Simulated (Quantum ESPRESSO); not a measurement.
# ZnSe, zinc blende or diamond type, strained in the (001) plane, stepped through biaxial strain in the plane, part 3 of 5

Aim: how the results for ZnSe, zinc blende or diamond type, strained in the (001) plane change with biaxial strain in the plane.

Quantum ESPRESSO 7.5; plane-wave DFT, PBE, GBRV ultrasoft pseudopotentials.

So far. Step 2 (Relaxing cell and ions of the reference):  The last row is no step: it is a fresh SCF in the final cell with a new plane-wave basis, +1 meV from the row before. Step 3 (Relaxing cell and ions, -4 %):  The last row is no step: it is a fresh SCF in the final cell with a new plane-wave basis, -8 meV from the row before.

## 5. Complex bands with pwcond.x, -4 %

Level of this step: complex band structure by pwcond; plane-wave DFT, PBE, GBRV ultrasoft pseudopotentials (Quantum ESPRESSO).

pwcond with ikind = 0 solves for the decaying states at each energy.

m0.cbs.in

```
&inputcond
  outdir = './out'
  prefixl = 'm0.scf'
  band_file = 'm0.cbs'
  ikind = 0
  ewind = 4.0
  epsproj = 1e-05
  nz1 = 7
  energy0 = 3.5
  denergy = -0.1
/
3
  0.00000000 0.00000000 1.00000000
  0.50000000 0.00000000 1.00000000
  0.50000000 0.50000000 1.00000000
46
```

The run is started by

```console
$ OMP_NUM_THREADS=1 mpirun -n 4 pwcond.x -in m0.cbs.in > m0.cbs.out
```

The program printed:

```text
[banner, memory and clock lines left out]
Program PWCOND v.7.5 starts

          URL

     ./out/m0.scf.save/

     IMPORTANT: XC functional enforced from input :
     Exchange-correlation= PBE
                           (   1   4   3   4   0   0   0)
     Any further DFT definition will be discarded
     Please, verify this is what you really want

     Reading collected, re-writing distributed wavefunctions

===== INPUT FILE containing the left lead =====

     GEOMETRY:

     lattice parameter (alat)  =       7.3485  a.u.
     the volume                =     609.8439 (a.u.)^3
     the cross section         =      53.9998 (a.u.)^2
     l of the unit cell        =       1.5368 (alat)
     number of atoms/cell      =            4
     number of atomic types    =            2

     crystal axes: (cart. coord. in units of alat)
               a(1) = (  1.0000  0.0000  0.0000 )
               a(2) = (  0.0000  1.0000  0.0000 )
               a(3) = (  0.0000  0.0000  1.5368 )

   Cartesian axes

     site n.     atom                  positions (alat units)
          1        Zn     tau(  1)=(  0.0000  0.0000  1.5368  )
          2        Se     tau(  2)=(  0.5000  0.0000  0.3842  )
          3        Zn     tau(  3)=(  0.5000  0.5000  0.7684  )
          4        Se     tau(  4)=(  0.0000  0.5000  1.1526  )

     nr1s                      =           30
     nr2s                      =           30
     nr3s                      =           45
     nr1sx                     =           30
     nr2sx                     =           30
     nr3sx                     =           45
     nr1                       =           36
     nr2                       =           36
     nr3                       =           54
     nr1x                      =           36
     nr2x                      =           36
     nr3x                      =           54

 _______________________________
  Radii of nonlocal spheres:

     type       ibeta     ang. mom.          radius (alat units)
       Zn         1         0                    0.2477
       Zn         2         0                    0.2477
       Zn         3         1                    0.2477
       Zn         4         1                    0.2477
       Zn         5         2                    0.2477
       Zn         6         2                    0.2477
       Se         1         0                    0.2460
       Se         2         0                    0.2460
       Se         3         1                    0.2460
       Se         4         1                    0.2460
       Se         5         2                    0.2460
       Se         6         2                    0.2460
----- General information -----

----- Complex band structure calculation -----

     nrx                       =           30
     nry                       =           30
     nz1                       =            7

     energy0               =         3.5E+00
     denergy               =        -1.0E-01
     nenergy               =         46
     ecut2d                =         4.0E+01
     ewind                 =         4.0E+00
     epsproj               =         1.0E-05

     number of k_|| points=    3
                       cryst. coord.
        k(    1) = (   0.0000000   0.0000000), wk =   0.3333333
        k(    2) = (   0.5000000   0.0000000), wk =   0.3333333
        k(    3) = (   0.5000000   0.5000000), wk =   0.3333333
----- Information about left lead -----

     nocros                   =           18
     noins                    =           54
     norb                     =           90
     norbf                    =           90
     nrz                      =           45

      iorb      type   ibeta   ang. mom.   m       position (alat)
        1        1       1        0        1   taunew(   1)=(  0.0000  0.0000  0.0000)
        2        1       2        0        1   taunew(   2)=(  0.0000  0.0000  0.0000)
        3        1       3        1        1   taunew(   3)=(  0.0000  0.0000  0.0000)
        4        1       3        1        2   taunew(   4)=(  0.0000  0.0000  0.0000)
        5        1       3        1        3   taunew(   5)=(  0.0000  0.0000  0.0000)
        6        1       4        1        1   taunew(   6)=(  0.0000  0.0000  0.0000)
        7        1       4        1        2   taunew(   7)=(  0.0000  0.0000  0.0000)
        8        1       4        1        3   taunew(   8)=(  0.0000  0.0000  0.0000)
        9        1       5        2        1   taunew(   9)=(  0.0000  0.0000  0.0000)
       10        1       5        2        2   taunew(  10)=(  0.0000  0.0000  0.0000)
       11        1       5        2        3   taunew(  11)=(  0.0000  0.0000  0.0000)
       12        1       5        2        4   taunew(  12)=(  0.0000  0.0000  0.0000)
       13        1       5        2        5   taunew(  13)=(  0.0000  0.0000  0.0000)
       14        1       6        2        1   taunew(  14)=(  0.0000  0.0000  0.0000)
       15        1       6        2        2   taunew(  15)=(  0.0000  0.0000  0.0000)
       16        1       6        2        3   taunew(  16)=(  0.0000  0.0000  0.0000)
       17        1       6        2        4   taunew(  17)=(  0.0000  0.0000  0.0000)
       18        1       6        2        5   taunew(  18)=(  0.0000  0.0000  0.0000)
       19        2       1        0        1   taunew(  19)=(  0.5000  0.0000  0.3842)
       20        2       2        0        1   taunew(  20)=(  0.5000  0.0000  0.3842)
       21        2       3        1        1   taunew(  21)=(  0.5000  0.0000  0.3842)
       22        2       3        1        2   taunew(  22)=(  0.5000  0.0000  0.3842)
       23        2       3        1        3   taunew(  23)=(  0.5000  0.0000  0.3842)
       24        2       4        1        1   taunew(  24)=(  0.5000  0.0000  0.3842)
       25        2       4        1        2   taunew(  25)=(  0.5000  0.0000  0.3842)
       26        2       4        1        3   taunew(  26)=(  0.5000  0.0000  0.3842)
       27        2       5        2        1   taunew(  27)=(  0.5000  0.0000  0.3842)
       28        2       5        2        2   taunew(  28)=(  0.5000  0.0000  0.3842)
       29        2       5        2        3   taunew(  29)=(  0.5000  0.0000  0.3842)
       30        2       5        2        4   taunew(  30)=(  0.5000  0.0000  0.3842)
       31        2       5        2        5   taunew(  31)=(  0.5000  0.0000  0.3842)
       32        2       6        2        1   taunew(  32)=(  0.5000  0.0000  0.3842)
       33        2       6        2        2   taunew(  33)=(  0.5000  0.0000  0.3842)
       34        2       6        2        3   taunew(  34)=(  0.5000  0.0000  0.3842)
       35        2       6        2        4   taunew(  35)=(  0.5000  0.0000  0.3842)
       36        2       6        2        5   taunew(  36)=(  0.5000  0.0000  0.3842)
       37        1       1        0        1   taunew(  37)=(  0.5000  0.5000  0.7684)
       38        1       2        0        1   taunew(  38)=(  0.5000  0.5000  0.7684)
       39        1       3        1        1   taunew(  39)=(  0.5000  0.5000  0.7684)
       40        1       3        1        2   taunew(  40)=(  0.5000  0.5000  0.7684)
       41        1       3        1        3   taunew(  41)=(  0.5000  0.5000  0.7684)
       42        1       4        1        1   taunew(  42)=(  0.5000  0.5000  0.7684)
       43        1       4        1        2   taunew(  43)=(  0.5000  0.5000  0.7684)
       44        1       4        1        3   taunew(  44)=(  0.5000  0.5000  0.7684)
       45        1       5        2        1   taunew(  45)=(  0.5000  0.5000  0.7684)
       46        1       5        2        2   taunew(  46)=(  0.5000  0.5000  0.7684)
       47        1       5        2        3   taunew(  47)=(  0.5000  0.5000  0.7684)
       48        1       5        2        4   taunew(  48)=(  0.5000  0.5000  0.7684)
       49        1       5        2        5   taunew(  49)=(  0.5000  0.5000  0.7684)
       50        1       6        2        1   taunew(  50)=(  0.5000  0.5000  0.7684)
       51        1       6        2        2   taunew(  51)=(  0.5000  0.5000  0.7684)
       52        1       6        2        3   taunew(  52)=(  0.5000  0.5000  0.7684)
       53        1       6        2        4   taunew(  53)=(  0.5000  0.5000  0.7684)
       54        1       6        2        5   taunew(  54)=(  0.5000  0.5000  0.7684)
       55        2       1        0        1   taunew(  55)=(  0.0000  0.5000  1.1526)
       56        2       2        0        1   taunew(  56)=(  0.0000  0.5000  1.1526)
       57        2       3        1        1   taunew(  57)=(  0.0000  0.5000  1.1526)
       58        2       3        1        2   taunew(  58)=(  0.0000  0.5000  1.1526)
       59        2       3        1        3   taunew(  59)=(  0.0000  0.5000  1.1526)
       60        2       4        1        1   taunew(  60)=(  0.0000  0.5000  1.1526)
       61        2       4        1        2   taunew(  61)=(  0.0000  0.5000  1.1526)
       62        2       4        1        3   taunew(  62)=(  0.0000  0.5000  1.1526)
       63        2       5        2        1   taunew(  63)=(  0.0000  0.5000  1.1526)
       64        2       5        2        2   taunew(  64)=(  0.0000  0.5000  1.1526)
       65        2       5        2        3   taunew(  65)=(  0.0000  0.5000  1.1526)
       66        2       5        2        4   taunew(  66)=(  0.0000  0.5000  1.1526)
       67        2       5        2        5   taunew(  67)=(  0.0000  0.5000  1.1526)
       68        2       6        2        1   taunew(  68)=(  0.0000  0.5000  1.1526)
       69        2       6        2        2   taunew(  69)=(  0.0000  0.5000  1.1526)
       70        2       6        2        3   taunew(  70)=(  0.0000  0.5000  1.1526)
       71        2       6        2        4   taunew(  71)=(  0.0000  0.5000  1.1526)
       72        2       6        2        5   taunew(  72)=(  0.0000  0.5000  1.1526)
       73        1       1        0        1   taunew(  73)=(  0.0000  0.0000  1.5368)
       74        1       2        0        1   taunew(  74)=(  0.0000  0.0000  1.5368)
       75        1       3        1        1   taunew(  75)=(  0.0000  0.0000  1.5368)
       76        1       3        1        2   taunew(  76)=(  0.0000  0.0000  1.5368)
       77        1       3        1        3   taunew(  77)=(  0.0000  0.0000  1.5368)
       78        1       4        1        1   taunew(  78)=(  0.0000  0.0000  1.5368)
       79        1       4        1        2   taunew(  79)=(  0.0000  0.0000  1.5368)
       80        1       4        1        3   taunew(  80)=(  0.0000  0.0000  1.5368)
       81        1       5        2        1   taunew(  81)=(  0.0000  0.0000  1.5368)
       82        1       5        2        2   taunew(  82)=(  0.0000  0.0000  1.5368)
       83        1       5        2        3   taunew(  83)=(  0.0000  0.0000  1.5368)
       84        1       5        2        4   taunew(  84)=(  0.0000  0.0000  1.5368)
       85        1       5        2        5   taunew(  85)=(  0.0000  0.0000  1.5368)
       86        1       6        2        1   taunew(  86)=(  0.0000  0.0000  1.5368)
       87        1       6        2        2   taunew(  87)=(  0.0000  0.0000  1.5368)
       88        1       6        2        3   taunew(  88)=(  0.0000  0.0000  1.5368)
       89        1       6        2        4   taunew(  89)=(  0.0000  0.0000  1.5368)
       90        1       6        2        5   taunew(  90)=(  0.0000  0.0000  1.5368)
 ngper, shell number =          177          27
 ngper, n2d =          177         146
---  E-Ef =    3.5000000  k =    0.0000000   0.0000000
---  ie =          1  ik =          1
 Nchannels of the left tip =            2
 Right moving states:
   k1(2pi/a)   k2(2pi/a)   E-Ef (eV)
   0.3075628  -0.0000000   3.5000000
   0.4044566   0.0000000   3.5000000
 Left moving states:
   k1(2pi/a)   k2(2pi/a)   E-Ef (eV)
  -0.3075628   0.0000000   3.5000000
  -0.4044566  -0.0000000   3.5000000

---  E-Ef =    3.4000000  k =    0.0000000   0.0000000
---  ie =          2  ik =          1
 Nchannels of the left tip =            2
 Right moving states:
   k1(2pi/a)   k2(2pi/a)   E-Ef (eV)
   0.2596207  -0.0000000   3.4000000
   0.3855439   0.0000000   3.4000000
 Left moving states:
   k1(2pi/a)   k2(2pi/a)   E-Ef (eV)
  -0.2596207   0.0000000   3.4000000
  -0.3855439  -0.0000000   3.4000000
[... further energies and points left out ...]
---  E-Ef =   -0.9000000  k =    0.5000000   0.5000000
---  ie =         45  ik =          3
 Nchannels of the left tip =            0
 Right moving states:
   k1(2pi/a)   k2(2pi/a)   E-Ef (eV)
 Left moving states:
   k1(2pi/a)   k2(2pi/a)   E-Ef (eV)

---  E-Ef =   -1.0000000  k =    0.5000000   0.5000000
---  ie =         46  ik =          3
 Nchannels of the left tip =            0
 Right moving states:
   k1(2pi/a)   k2(2pi/a)   E-Ef (eV)
 Left moving states:
   k1(2pi/a)   k2(2pi/a)   E-Ef (eV)

Note: The following floating-point exceptions are signalling: IEEE_UNDERFLOW_FLAG
Note: The following floating-point exceptions are signalling: IEEE_UNDERFLOW_FLAG
Note: The following floating-point exceptions are signalling: IEEE_UNDERFLOW_FLAG
Note: The following floating-point exceptions are signalling: IEEE_UNDERFLOW_FLAG
```

It took 4.6 min on 4 MPI ranks of Arm Neoverse N1, shared host; peak memory 0.29 GiB; 19 min of CPU time.

K across = (0, 0) in the cell's reciprocal vectors; values within 0.0025 1/Å of each other count once, columns are sorted by size at each energy, a dash where no further value was kept. Table of Im kz of the slowest decaying states by energy, zero at the highest filled level of the SCF mesh:

```csv
energy (eV),decay 1 (Å⁻¹),decay 2 (Å⁻¹),decay 3 (Å⁻¹)
-1.00,1.17,1.58,1.65
-0.80,1.13,1.57,1.68
-0.60,1.10,1.56,1.71
-0.40,1.04,1.09,1.55
-0.10,0.077,0.965,1.06
0.00,0.008,0.087,0.944
0.10,0.093,0.122,0.924
0.30,0.1,0.205,0.885
0.50,0.1,0.255,0.848
0.70,0.092,0.292,0.812
0.90,0.075,0.321,0.775
1.10,0.039,0.343,0.738
1.40,0.368,0.681,0.835
1.60,0.38,0.641,0.8
1.80,0.389,0.599,0.764
2.00,0.396,0.553,0.726
2.20,0.4,0.504,0.687
2.40,0.403,0.449,0.646
2.60,0.385,0.403,0.602
2.90,0.259,0.4,0.531
3.10,0.109,0.395,0.478
3.30,0.389,0.416,1.34
3.50,0.342,0.381,1.32
```

K across = (1/2, 0) in the cell's reciprocal vectors; values within 0.0025 1/Å of each other count once, columns are sorted by size at each energy, a dash where no further value was kept. The Im kz of the slowest decaying states by energy, zero at the highest filled level of the SCF mesh:

```csv
energy (eV),decay 1 (Å⁻¹),decay 2 (Å⁻¹),decay 3 (Å⁻¹)
-1.00,0.121,0.645,1.43
-0.90,0.141,0.554,1.41
-0.80,0.157,0.376,1.38
-0.60,0.181,0.511,1.34
-0.50,0.191,0.593,1.33
-0.40,0.199,0.642,1.31
-0.30,0.206,0.677,1.29
-0.10,0.216,0.723,1.26
0.00,0.22,0.739,1.24
0.10,0.224,0.751,1.23
0.20,0.226,0.762,1.21
0.30,0.228,0.77,1.20
0.50,0.229,0.782,1.17
0.60,0.229,0.786,1.15
0.70,0.228,0.79,1.14
0.80,0.226,0.792,1.12
0.90,0.223,0.794,1.11
1.10,0.216,0.795,1.08
1.20,0.211,0.795,1.07
1.30,0.206,0.794,1.05
1.40,0.199,0.792,1.04
1.60,0.183,0.789,1.01
1.70,0.173,0.786,0.999
1.80,0.162,0.783,0.985
1.90,0.149,0.78,0.971
2.00,0.133,0.776,0.957
2.20,0.089,0.768,0.928
2.30,0.05,0.763,0.914
2.40,0.758,0.9,1.87
2.50,0.753,0.885,1.86
2.60,0.748,0.871,1.85
2.80,0.736,0.841,1.84
2.90,0.73,0.826,1.83
3.00,0.723,0.81,1.82
3.10,0.716,0.795,1.81
3.30,0.702,0.763,1.79
3.40,0.694,0.747,1.79
3.50,0.686,0.73,1.78
```

K across = (1/2, 1/2) in the cell's reciprocal vectors; values within 0.0025 1/Å of each other count once, columns are sorted by size at each energy, a dash where no further value was kept. Im kz of the slowest decaying states against energy, zero at the highest filled level of the SCF mesh:

```csv
energy (eV),decay 1 (Å⁻¹),decay 2 (Å⁻¹),decay 3 (Å⁻¹)
-1.00,0.38,0.393,1.79
-0.80,0.386,0.399,1.79
-0.70,0.388,0.401,1.78
-0.50,0.39,0.404,1.78
-0.40,0.39,0.405,1.78
-0.20,0.388,0.404,1.77
-0.10,0.386,0.403,1.77
0.00,0.384,0.402,1.77
0.10,0.382,0.4,1.77
0.20,0.378,0.398,1.76
0.40,0.371,0.393,1.76
0.60,0.362,0.385,1.75
0.70,0.356,0.381,1.75
0.90,0.344,0.372,1.74
1.00,0.337,0.367,1.74
1.20,0.322,0.355,1.73
1.30,0.314,0.348,1.73
1.50,0.295,0.333,1.72
1.60,0.285,0.325,1.72
1.80,0.262,0.307,1.71
1.90,0.249,0.297,1.71
2.10,0.22,0.275,1.7
2.30,0.184,0.249,1.69
2.40,0.163,0.235,1.69
2.60,0.105,0.201,1.68
2.70,0.054,0.181,1.68
2.90,0.131,1.67,1.88
3.00,0.094,1.66,1.87
3.20,1.65,1.86,1.94
3.30,1.65,1.85,1.92
3.50,1.64,1.84,1.89
```

(Continued in part 4 of 5.)

[Logs are printed without paths, hosts, clocks, repeated set-up lines and the standing remarks that a program may print on its own settings, such as how far it seeks lower states.]

[Hosts, paths, dates, database ids (printed as entryN), source tags and the programs' standing remarks are cut or masked in the printed files.]

[Maps of the electrostatic potential energy from the unnamed code leave out the sawtooth potential of an applied field or a dipole correction, so their vacuum need not be flat; planar profiles and work functions include it.]
